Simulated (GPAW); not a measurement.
Records of electronic-structure calculations.

```json
{"subject": "1T-SbTeI monolayer: simulated STM images", "lattice_ang": [[4.3157, -0.0, 0.0], [-2.1579, 3.7375, 0.0], [0.0, 0.0, 17.7052]], "atoms": [["I", 0.6667, 0.3333, 0.3954], ["Sb", 0.0, 1.0, 0.5102], ["Te", 0.3333, 0.6667, 0.6046]], "method": "GPAW, PAW setups; slab in vacuum (and 1 further level or step)", "program": "GPAW 26.7.0", "settings_of_one_run": "mode pw, cutoff 400 eV, PBE, k mesh (9, 9), fermi-dirac smearing, smearing width 0.05 eV, nbands 160, dipole on, probe 4.8 Å, height 4 Å, vac 7 Å, STM (-0.5, 0.5) V", "cost": "2 runs, 12 min in all on 1 thread of Arm Neoverse V1, shared host (the runs of this entry)", "notes": "The levels nearest the Fermi level on the mesh lie 1.18 eV apart, so the slab is gapped there: the smearing puts the Fermi level inside the gap, and from either face the ionisation energy is the work function plus 0.64 eV. Both are Kohn-Sham levels on the mesh, and semilocal gaps are too small, so the affinity tends to come out too large and the ionisation energy too small. The relaxation of atoms and cell ran in a fully periodic cell without the dipole layer, so the atoms of this polar layer felt a small spurious field. The layer’s cell and atoms come from the relaxation; spin-orbit coupling and temperature are left out.", "results": {"work_function_upper_and_lower_face_fermi_level_placed_in_the_gap_by_the_smearing": "4.599 and 5.052 eV", "ionisation_energy_from_the_upper_face_highest_filled_level_on_the_mesh": "5.24 eV", "electron_affinity_from_the_upper_face_lowest_empty_kohn_sham_level_on_the_mesh": "4.06 eV", "dipole_along_the_normal": "0.0403 e Å"}}
```

[Logs are printed without paths, hosts, clocks, repeated set-up lines and the standing remarks that a program may print on its own settings, such as how far it seeks lower states.]

[Hosts, paths, dates, database ids (printed as entryN), source tags and the programs' standing remarks are cut or masked in the printed files.]
